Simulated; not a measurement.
# NbTe2 monolayer (1T): phonon inputs changed, part 2 of 2

Aim: a phonon run on NbTe2 monolayer (1T) at the usual settings, then tests of other inputs against it.

DFT PBEsol, scalar-relativistic, plane waves, PAW.

So far, highest frequency on the path or at a solved wavevector (cm⁻¹): step 3 (phonons on a q mesh) 281.

### 5. Test: symmetry off

The change under test: symmetry off. The result should not change, only the cost. Against the base run the input also has no q mesh.

The input, input.yaml:

```yaml
crystal:
  lattice:
    - [3.5815075528, 0.0, 0.0]
    - [-1.7907537764, 3.1016765246, 0.0]
    - [0.0, 0.0, 30.424]
  atoms:
    - { symbol: Nb, position: [0.0, 0.0, 0.328687878] }
    - { symbol: Te, position: [0.3333333333, 0.6666666667, 0.3899027598] }
    - { symbol: Te, position: [0.6666666667, 0.3333333333, 0.2674729962] }
  symmetry: { detect: false }
  periodic: [true, true, false]
kpoints:
  mp_grid: { grid: [18, 18, 1] }
hamiltonian:
  xc: pbesol
scf:
  occupations: { method: methfessel_paxton, width: 0.15 }
output:
  eigenvalues: true
phonons:
  method: dfpt
```

Command:

```
dft run input.yaml --threads 8 --pin off --max-ram 14336MiB --backend cpu --events-out ev --progress --plain --runs-dir out
```

Numbers of over 12 decimals in the logs are rounded to 6 here.

The program printed:

```text
[...]
Crystal: 3 atoms, lattice volume = 337.970 Å³
Basis set: ecut = 420 eV, 6467 PW (Γ), exchange–correlation on 48×48×432 points (8 copies of the dense FFT grid, shifted against one another)
Bands: 27, of which v1, the nominal top of the filled ones, is band 23 counted from 1 (22 counted from 0)
Symmetry: 1 space group operations
k-points: 164 of 324 (time reversal used)
[...]
SCF iter   1: F=—  HF=-18299.680298 eV  |F-HF|=—  |Δ(HF+E_count)|=         —  Δρ=1.92e-3  dr2=1.42e-2  ethr=1.77e-3  ⟨swp⟩=12.8  Hψ=31035  notcnv=0
[...]
SCF iter  10: F=-18299.679262 eV  HF=-18299.679262 eV  |F-HF|=2.91e-11  |Δ(HF+E_count)|=  5.57e-10  S|Δr|=    0.00e0  Δρ=9.42e-9  dr2=2.42e-13  ethr=1.00e-12  ⟨swp⟩=14.9  Hψ=32960  notcnv=0
SCF 1 converged in 10 iterations: F = -18299.679262 eV  dr2 = 2.42e-13
[...]
SCF converged after 10 iterations
[...]
Free energy (F): -18299.679262 eV
[...]
Internal energy: -18299.678552 eV  (E = F + TS)
E sigma→0 (E₀):  -18299.679084 eV
Entropy (-TS):   -0.000710 eV (-0.237 meV/atom)
Fermi energy:    -4.655978 eV
Step filling:    the computed levels leave a gap of 0.0000 eV = 0.0 smearing widths at the electron count; against every level under it full and every level over it empty, smearing changes F+E_penalty+E_count by -0.193 meV and its σ→0 estimate by -0.016 meV
[...]
--- Band table (eV; the first three rows and the last of 164) ---
  k-point 0: bands = [... 19 lower, -6.4842, -4.9745, -4.4221, -4.4221, -3.1941, -3.1941, -0.6120, -0.6120]
  k-point 1: bands = [... 19 lower, -6.3284, -4.9998, -4.5764, -4.5379, -3.2923, -3.1074, -0.9178, -0.6745]
  k-point 2: bands = [... 19 lower, -6.1710, -5.3008, -4.8191, -4.7847, -3.4289, -2.9492, -1.4836, -0.8125]
  k-point 163: bands = [... 19 lower, -6.9058, -6.6076, -5.7224, -5.0402, -2.8141, -2.4864, -0.9428, -0.8954]
[...]
k mesh reduced under 1 symmetry operation, with k and −k counted as one. Each operation leaves every solved perturbation unchanged. A smaller set is not used because the run's symmetry group and k mesh have no further operation
  ASR residual: 1.797e-4 → 0.000e0 eV/Å²; symmetrization residual: 9.500e-5 eV/Å²
  ASR residual per site (eV/Å²): 1.80e-4 8.96e-5 8.65e-5
  Γ frequencies (cm⁻¹): 0.00 0.00 0.00 104.91 104.91 155.47 166.68 166.68 281.43
[...]
```

The job ended after 3.3 min (8 threads of Arm Neoverse V2, shared host; peak memory 4.6 GiB).

Numbers from this step:

| Quantity | Value |
| --- | --- |
| sum-rule residual before enforcement | 1.80e-4 eV/Å² |

Patterns of degenerate modes are one choice out of their space. The modes at Γ (shares of kinetic energy by element, %):

```
mode  frequency (cm⁻¹)  symmetry  Nb %  Te %
   1               0.0  acoustic    27    73
   2               0.0  acoustic    27    73
   3               0.0  acoustic    27    73
   4             104.9        Eg     0   100
   5             104.9        Eg     0   100
   6             155.5       A1g     0   100
   7             166.7        Eu    73    27
   8             166.7        Eu    73    27
   9             281.4       A2u    73    27
```

With symmetry off the modes at Γ move by less than 0.1 cm⁻¹.

### 6. Test: first element's mass doubled

The change under test: first element's mass doubled. Force constants stay, and frequencies scale with the masses. Against the base run the input also has a 2×2×1 q mesh.

input.yaml, as its differences from that of step 5:

```diff
@@ -9,3 +9,2 @@
     - { symbol: Te, position: [0.6666666667, 0.3333333333, 0.2674729962] }
-  symmetry: { detect: false }
   periodic: [true, true, false]
@@ -21 +20,11 @@
   method: dfpt
+  qmesh: [2, 2, 1]
+  temperatures: { t_max: 1000, t_step: 50 }
+  qpath:
+    path:
+      - [0.0, 0.0, 0.0]
+      - [0.5, 0.0, 0.0]
+      - [0.33333333, 0.33333333, 0.0]
+      - [0.0, 0.0, 0.0]
+    npoints: 10
+  masses: [{ species: Nb, mass: 185.813 }]
```

The program printed:

```text
[...]
Crystal: 3 atoms, lattice volume = 337.970 Å³
Basis set: ecut = 420 eV, 6467 PW (Γ), exchange–correlation on 48×48×432 points (8 copies of the dense FFT grid, shifted against one another)
Bands: 27, of which v1, the nominal top of the filled ones, is band 23 counted from 1 (22 counted from 0)
Symmetry: 12 space group operations
k-points: 37 of 324 (irreducible under 6 space group operations, time reversal used)
[...]
SCF iter   1: F=—  HF=-18299.680261 eV  |F-HF|=—  |Δ(HF+E_count)|=         —  Δρ=1.92e-3  dr2=1.42e-2  ethr=1.77e-3  ⟨swp⟩=12.8  Hψ=6959  notcnv=0
[...]
SCF iter  10: F=-18299.679262 eV  HF=-18299.679262 eV  |F-HF|=8.73e-11  |Δ(HF+E_count)|=  4.66e-10  S|Δr|=    0.00e0  Δρ=8.82e-9  dr2=1.32e-13  ethr=1.00e-12  ⟨swp⟩=14.3  Hψ=7131  notcnv=0
SCF 1 converged in 10 iterations: F = -18299.679262 eV  dr2 = 1.32e-13
[...]
SCF converged after 10 iterations
[...]
Free energy (F): -18299.679262 eV
[...]
Internal energy: -18299.678552 eV  (E = F + TS)
E sigma→0 (E₀):  -18299.679084 eV
Entropy (-TS):   -0.000710 eV (-0.237 meV/atom)
Fermi energy:    -4.655978 eV
[...]
--- Band table (eV; the first three rows and the last of 37) ---
  k-point 0: bands = [... 19 lower, -6.4842, -4.9745, -4.4221, -4.4221, -3.1941, -3.1941, -0.6120, -0.6120]
  k-point 1: bands = [... 19 lower, -6.3284, -4.9998, -4.5764, -4.5379, -3.2923, -3.1074, -0.9178, -0.6745]
  k-point 2: bands = [... 19 lower, -6.1710, -5.3008, -4.8191, -4.7847, -3.4289, -2.9492, -1.4836, -0.8125]
  k-point 36: bands = [... 19 lower, -7.7377, -7.2128, -7.2128, -3.5709, -3.5709, -3.0737, -1.3345, -1.3345]
[...]
ASR residual: 1.546e-4 → 0.000e0 eV/Å²; symmetrization residual: 1.072e-4 eV/Å²
[...]
ASR residual per site (eV/Å²): 1.55e-4 9.11e-5 1.05e-4
  Γ frequencies (cm⁻¹): 0.00 0.00 0.00 104.91 104.91 132.65 132.65 155.47 223.99
--- Phonons (arbitrary-q DFPT): 2 irreducible q on the 2×2×1 mesh ---
[...]
interpolated dispersion: 31 rows × 9 modes
[...]
```

Elapsed: 2.3 min, on 8 threads; peak memory 2.6 GiB.

Numbers from this step:

- sum-rule residual before enforcement: 1.55e-4 eV/Å²
- lowest frequency on the path: 0 cm⁻¹
- highest frequency on the path or at a solved wavevector: 224 cm⁻¹
- mean frequency: 116.1 cm⁻¹
- highest optical mode at the zone centre (no LO-TO term): 224.0 cm⁻¹
- lowest mode on the q mesh (acoustic modes at Γ apart): 72.19 cm⁻¹
- zero-point energy per atom: 21.59 meV
- heat capacity at 300 K: 24.21 J/(mol atoms K)
- vibrational entropy at 300 K: 42.05 J/(mol atoms K)
- edges of the widest gap between branches, on path and mesh: 78.3, 103.9 cm⁻¹

Frequencies (cm⁻¹) solved at each irreducible wavevector; negative means imaginary. Frequencies by wavevector, by row:

```
q in reciprocal lattice units  star  mode 1  mode 2  mode 3  mode 4  mode 5  mode 6  mode 7  mode 8  mode 9
                        0 0 0     1       0       0       0   104.9   104.9   132.7   132.7   155.5     224
                     0 -0.5 0     3    72.2    72.9    76.2   109.9   117.9   142.5   148.3   156.3   177.9
```

With first element's mass doubled the lowest optical mode at Γ goes from 104.9 to 104.9 cm⁻¹ and the highest from 281.4 to 224.0 cm⁻¹.

### 7. Results

- highest optical mode at the zone centre (no LO-TO term), base: 281 cm⁻¹
- lowest optical zone-centre mode, base: 105 cm⁻¹
- highest optical mode at the zone centre (no LO-TO term), symmetry off: 281 cm⁻¹
- lowest optical zone-centre mode, symmetry off: 105 cm⁻¹
- highest optical mode at the zone centre (no LO-TO term), first element's mass doubled: 224 cm⁻¹
- lowest optical zone-centre mode, first element's mass doubled: 105 cm⁻¹

What this shows: Of the tests that ran, the largest move (74.7 cm⁻¹) comes with a smaller cell. With a smaller cell the modes at Γ move by up to 74.7 cm⁻¹, and the result is not to be trusted. With symmetry off the modes at Γ move by less than 0.1 cm⁻¹. With first element's mass doubled the lowest optical mode at Γ goes from 104.9 to 104.9 cm⁻¹ and the highest from 281.4 to 224.0 cm⁻¹. The base run itself has imaginary modes: it ran to its end, but the structure is not a minimum. With no gap, or one that is small against the smearing, the frequencies hang on the k mesh and the smearing, most of all near Kohn anomalies. The phonon runs are without spin polarisation, although the cell has an odd electron count. In a sheet or slab the interpolated bending branch near Γ is rough, since the rotational sum rule isn't imposed. Spin-orbit coupling is left out, which can matter for the heavy elements here. The starting cell was built on a prototype and not taken from a measurement. These are harmonic frequencies at zero temperature: anharmonic shifts, linewidths and thermal expansion are left out.

[Logs are printed without paths, hosts, clocks, repeated set-up lines and the standing remarks that a program may print on its own settings, such as how far it seeks lower states.]

[Hosts, paths, dates, database ids (printed as entryN), source tags and the programs' standing remarks are cut or masked in the printed files.]
